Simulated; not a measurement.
# SnSe2/ZrS2: band offsets and transmission through a thin layer, part 4 of 5

Aim: the band alignment of SnSe2/ZrS2 and what a thin layer of the second crystal passes. The lead is SnSe2 1T layers and the layer set into it ZrS2 1T layers, on a common net of side 3.84 Å (+0.0 % and +4.6 % against typed lattice constants near PBE's). Layer spacings come from each crystal relaxed along the normal on that net, and the joins take the mean spacing. The first steps treat the bulk crystals alone. r2SCAN has lattice constants of its own, so the true strain differs.

r2SCAN+D3(BJ) DFT, plane waves, PAW files (the session's first sound run).

So far. Step 7 (T(E) of the stack, stack SnSe2 12 / ZrS2 6, barrier …): At the listed wavevectors the lead's channels close after -0.56 eV and open again at +0.46 eV (grid energies). At +0.66 eV, 0.2 eV over the upper of these grid energies, the mean transmission is 0.024, and at -0.76 eV it is 0.34. In the worse lead the potential repeats within 12 meV, which the program lets pass. Step 8 (Band offsets): The valence offset is -0.24 eV.

### 10. Relaxation

This step: r2SCAN+D3(BJ) DFT, plane waves, PAW files.

The stack is relaxed at a fixed cell, since the spacings at the joins were only estimated. The total length stays as laid. The atoms in the middle of the lead are held.

Input file input.yaml:

```yaml
crystal:
  lattice:
    - [3.84, 0.0, 0.0]
    - [-1.92, 3.3255375505, 0.0]
    - [0.0, 0.0, 36.214619142]
  atoms:
    - { symbol: Se, position: [0.3333333333, 0.6666666667, 0.0] }
    - { symbol: Sn, position: [0.0, 0.0, 0.043304181] }
    - { symbol: Se, position: [0.6666666667, 0.3333333333, 0.0866083619] }
    - { symbol: Se, position: [0.3333333333, 0.6666666667, 0.1711700027] }
    - { symbol: Sn, position: [0.0, 0.0, 0.2144741837] }
    - { symbol: Se, position: [0.6666666667, 0.3333333333, 0.2577783647] }
    - { symbol: Se, position: [0.3333333333, 0.6666666667, 0.3423400055] }
    - { symbol: Sn, position: [0.0, 0.0, 0.3856441864] }
    - { symbol: Se, position: [0.6666666667, 0.3333333333, 0.4289483674] }
    - { symbol: Se, position: [0.3333333333, 0.6666666667, 0.5135100082] }
    - { symbol: Sn, position: [0.0, 0.0, 0.5568141892] }
    - { symbol: Se, position: [0.6666666667, 0.3333333333, 0.6001183701] }
    - { symbol: S, position: [0.3333333333, 0.6666666667, 0.6836850215] }
    - { symbol: Zr, position: [0.0, 0.0, 0.7212291878] }
    - { symbol: S, position: [0.6666666667, 0.3333333333, 0.7587733541] }
    - { symbol: S, position: [0.3333333333, 0.6666666667, 0.841345016] }
    - { symbol: Zr, position: [0.0, 0.0, 0.8788891823] }
    - { symbol: S, position: [0.6666666667, 0.3333333333, 0.9164333487] }
kpoints:
  mp_grid: { grid: [8, 8, 1] }
scf:
  occupations: { method: fixed }
  max_iter: 120
hamiltonian:
  xc: r2scan
  dispersion: d3bj
output:
  eigenvalues: false
  forces: true
relax:
  f_tol: 0.03
  max_steps: 40
  constraints: [{ sites: [3, 4, 5, 6, 7, 8] }]
```

The run is started by

```
> dft run input.yaml --threads 4 --pin off --max-ram 8192MiB --backend cpu --events-out ev --progress --plain --runs-dir out
```

Numbers of over 12 decimals in the logs are rounded to 6 here.

Log:

```text
[...]
settings of this run that can trade accuracy for cost: output.eigenvalues: false. Do not mix this run's numbers with those of runs without the same settings; the input reference describes each key
[...]
Crystal: 18 atoms, lattice volume = 462.463 Å³
Basis set: ecut = 500 eV, 11611 PW (Γ), exchange–correlation on 120×120×1080 points (64 copies of the dense FFT grid, shifted against one another)
Bands: 140, of which v1, the nominal top of the filled ones, is band 116 counted from 1 (115 counted from 0)
Symmetry: 12 space group operations
[...]
k-points: 10 of 64
[...]
SCF iter   1: F=—  HF=-80011.328633 eV  |F-HF|=—  |Δ(HF+E_count)|=         —  Δρ=6.81e-3  dr2=4.24e-1  dr2_τ=9.02e-2  ethr=1.77e-3  ⟨swp⟩=4.9  Hψ=4114  notcnv=0  defer=196
[...]
SCF iter   7: F=-80011.406686 eV  HF=-80011.406687 eV  |F-HF|=1.24e-6  |Δ(HF+E_count)|=   2.14e-6  Δρ=2.12e-5  dr2=5.06e-6  dr2_τ=1.89e-7  ethr=9.70e-9  ⟨swp⟩=4.0  Hψ=4020  notcnv=0
SCF 1 converged in 7 iterations: F = -80011.406686 eV  dr2 = 5.06e-6
[...]
relax step   1: F+E_penalty+E_count = -80011.40668610 eV  Δ(F+E_penalty+E_count) = +0.000e0 eV  max|allowed force component| = 2.178e-2 eV/Å  Δτ_max = 0.0000 Å  (7 SCF iters, dr2 threshold 2.25e-5 eV, accepted)
[...]
SCF iter   5: F=-80011.406688 eV  HF=-80011.406688 eV  |F-HF|=4.37e-11  |Δ(HF+E_count)|=   1.59e-8  Δρ=6.42e-7  dr2=2.33e-9  dr2_τ=8.35e-11  ethr=4.31e-11  ⟨swp⟩=3.7  Hψ=3808  notcnv=0
SCF 2 converged in 5 iterations: F = -80011.406688 eV  dr2 = 2.33e-9
relax step   2: F+E_penalty+E_count = -80011.40668844 eV  Δ(F+E_penalty+E_count) = -2.347e-6 eV  max|allowed force component| = 2.113e-2 eV/Å  Δτ_max = 0.0000 Å  (5 SCF iters, accepted)
[...]
SCF iter   2: F=-80011.406688 eV  HF=-80011.406688 eV  |F-HF|=3.49e-10  |Δ(HF+E_count)|=  5.24e-10  Δρ=3.78e-7  dr2=6.29e-10  dr2_τ=2.53e-11  ethr=1.00e-12  ⟨swp⟩=2.8  Hψ=2627  notcnv=0
SCF 3 converged in 2 iterations: F = -80011.406688 eV  dr2 = 6.29e-10
SCF converged after 2 iterations
Free energy (F): -80011.406688 eV
[...]
Internal energy: -80011.406688 eV  (E = F + TS)
E sigma→0 (E₀):  -80011.406688 eV
Fermi energy:    7.091433 eV
[...]
--- Forces (eV/Å), atoms counted from 1 ---
  atom   1  Se     0.00000000     0.00000000     0.01860636
  atom   2  Sn    -0.00000000    -0.00000000    -0.01280969
  atom   3  Se    -0.00000000    -0.00000000     0.00256563
  atom   4  Se    -0.00000000     0.00000000    -0.00336607
  atom   5  Sn     0.00000000    -0.00000000     0.00010578
  atom   6  Se     0.00000000    -0.00000000     0.00109501
  atom   7  Se     0.00000000     0.00000000    -0.00109501
  atom   8  Sn    -0.00000000     0.00000000    -0.00010578
  atom   9  Se     0.00000000    -0.00000000     0.00336607
  atom  10  Se     0.00000000     0.00000000    -0.00256563
  atom  11  Sn     0.00000000     0.00000000     0.01280969
  atom  12  Se     0.00000000    -0.00000000    -0.01860636
  atom  13  S      0.00000000    -0.00000000    -0.00876979
  atom  14  Zr     0.00000000     0.00000000     0.02113723
  atom  15  S      0.00000000     0.00000000    -0.00412078
  atom  16  S      0.00000000    -0.00000000     0.00412078
  atom  17  Zr    -0.00000000    -0.00000000    -0.02113723
  atom  18  S     -0.00000000     0.00000000     0.00876979
  max |Σ_I F_I| component: 2.78e-17 eV/Å
--- Relaxed structure (2 steps of the walk, 2 accepted, 0 SCFs on fresh bases) ---
  F+E_penalty+E_count = -80011.40668844 eV   max|allowed force component| = 2.113e-2 eV/Å
  atoms:
    - { symbol: Se, position: [0.333333, 0.666667, 1.6666659179308416e-11] }
    - { symbol: Sn, position: [0.0, 0.0, 0.043304] }
    - { symbol: Se, position: [0.666667, 0.333333, 0.086608] }
    - { symbol: Se, position: [0.333333, 0.666667, 0.171170] }
    - { symbol: Sn, position: [0.0, 0.0, 0.214474] }
    - { symbol: Se, position: [0.666667, 0.333333, 0.257778] }
    - { symbol: Se, position: [0.333333, 0.666667, 0.342340] }
    - { symbol: Sn, position: [0.0, 0.0, 0.385644] }
    - { symbol: Se, position: [0.666667, 0.333333, 0.428948] }
    - { symbol: Se, position: [0.333333, 0.666667, 0.513510] }
    - { symbol: Sn, position: [0.0, 0.0, 0.556814] }
    - { symbol: Se, position: [0.666667, 0.333333, 0.600118] }
    - { symbol: S, position: [0.333333, 0.666667, 0.683685] }
    - { symbol: Zr, position: [0.0, 0.0, 0.721229] }
    - { symbol: S, position: [0.666667, 0.333333, 0.758773] }
    - { symbol: S, position: [0.333333, 0.666667, 0.841345] }
    - { symbol: Zr, position: [0.0, 0.0, 0.878889] }
    - { symbol: S, position: [0.666667, 0.333333, 0.916433] }
[...]
```

It took 20 s on 4 threads of Intel Xeon 6975P-C (Granite Rapids), shared host; peak memory 3 GiB; 76 s of CPU time.

No atom moved by 0.005 Å in the relaxation.

This step gave:

* free energy: -80011.4067 eV
* Fermi energy: 7.091 eV

The largest force component on a free atom ends at 0.021 eV/Å.

### 11. T(E) with relaxed joins, stack SnSe2 12 / ZrS2 6, barrier thickness 11.46 Å

This step: r2SCAN DFT, plane waves, PAW files; ballistic transmission by layer matching, the first crystal as both leads.

T(E) again on the relaxed positions.

input.yaml, as its differences from that of step 10:

```diff
@@ -27,3 +27,3 @@
 scf:
-  occupations: { method: fixed }
+  occupations: { method: fermi_dirac, width: 0.02585 }
   max_iter: 120
@@ -31,9 +31,11 @@
   xc: r2scan
-  dispersion: d3bj
 output:
-  eigenvalues: false
-  forces: true
-relax:
-  f_tol: 0.03
-  max_steps: 40
-  constraints: [{ sites: [3, 4, 5, 6, 7, 8] }]
+  eigenvalues: true
+  transmission:
+    leads: [[4, 7]]
+    kpoints: [[0.0, 0.0], [0.0, 0.4557]]
+    e_range: [-1.94, 2.46]
+    de: 0.06
+  write_potential: true
+  write_density: true
+  volumetric_format: npy
```

Log:

```text
[...]
Crystal: 18 atoms, lattice volume = 462.463 Å³
Basis set: ecut = 500 eV, 11611 PW (Γ), exchange–correlation on 120×120×1080 points (64 copies of the dense FFT grid, shifted against one another)
Bands: 140, of which v1, the nominal top of the filled ones, is band 116 counted from 1 (115 counted from 0)
Symmetry: 12 space group operations
[...]
k-points: 10 of 64
[...]
SCF iter   1: F=—  HF=-80008.418148 eV  |F-HF|=—  |Δ(HF+E_count)|=         —  Δρ=6.80e-3  dr2=4.22e-1  dr2_τ=9.02e-2  ethr=1.77e-3  ⟨swp⟩=5.8  Hψ=4994  notcnv=0  defer=20
[...]
SCF iter  10: F=-80008.495953 eV  HF=-80008.495953 eV  |F-HF|=6.11e-10  |Δ(HF+E_count)|=   1.95e-8  Δρ=1.29e-6  dr2=1.24e-8  dr2_τ=4.75e-10  ethr=4.31e-11  ⟨swp⟩=8.6  Hψ=4550  notcnv=0
SCF 1 converged in 10 iterations: F = -80008.495953 eV  dr2 = 1.24e-8
[...]
transmission: 17 of 104 steps passed
transmission: 25 of 104 steps passed
[...]
transmission: 104 of 104 steps passed
SCF converged after 10 iterations
Free energy (F): -80008.495953 eV
[...]
Internal energy: -80008.495953 eV  (E = F + TS)
E sigma→0 (E₀):  -80008.495953 eV
Fermi energy:    7.628302 eV
[...]
--- Band table (eV; the first three rows and the last of 10) ---
  k-point 0: bands = [... 112 lower, 6.9329, 6.9686, 6.9686, 7.0574, 8.4267, 8.4267, 8.4500, 8.4500, ... 20 higher]
  k-point 1: bands = [... 112 lower, 6.9715, 7.0388, 7.0832, 7.0886, 8.5478, 8.6039, 8.8478, 8.8713, ... 20 higher]
  k-point 2: bands = [... 112 lower, 6.8652, 6.9414, 6.9639, 7.0399, 8.5119, 8.5674, 8.9585, 9.1310, ... 20 higher]
  k-point 9: bands = [... 112 lower, 6.3661, 6.4658, 6.6284, 6.7377, 8.8056, 8.8835, 8.8909, 9.0829, ... 20 higher]
--- Transmission ---
  basis      : 127 plane waves across, 52 finite elements along
  points     : 2, as listed
[...]
channels       : 0.000000e0 a spin
[...]
slowest decay  : 0.1035 /Å at (0.0000, 0.0000)
  junction   : crystal 0 to crystal 0, 10.87 to 40.88 Å
    transmission   : 0.000000e0 a spin
[...]
```

Wall time 20 s (4 threads); peak memory 3.1 GiB; 76 s of CPU time.

This step gave:

```yaml
free_energy: -80008.4960 eV
fermi_energy: 7.628 eV
```

One spin. The transmission, mean over the listed wavevectors by energy, zero at the Fermi level:

```csv
energy (eV),"transmission, mean over the listed wavevectors"
-1.94,0.484
-1.76,0.487
-1.52,0.503
-1.34,0.507
-1.28,0.587
-1.10,0.488
-0.92,0.402
-0.68,0.305
-0.50,0
-0.26,0
-0.08,0
-0.02,0
0.16,0
0.34,0
0.58,0.0455
0.76,0.0231
1.00,0.00117
1.18,0.00279
1.42,0.00405
1.60,0.00498
1.84,0.00833
2.02,0.0340
2.14,0.500
2.26,3.8e-5
2.44,0
```

At the listed wavevectors the lead's channels close after -0.56 eV and open again at +0.46 eV (grid energies). At +0.66 eV, 0.2 eV over the upper of these grid energies, the mean transmission is 0.024, and at -0.76 eV it is 0.34. In the worse lead the potential repeats within 12 meV, which the program lets pass.

(Part 4 of 5 ends here.)

[Logs are printed without paths, hosts, clocks, repeated set-up lines and the standing remarks that a program may print on its own settings, such as how far it seeks lower states.]

[Hosts, paths, dates, database ids (printed as entryN), source tags and the programs' standing remarks are cut or masked in the printed files.]
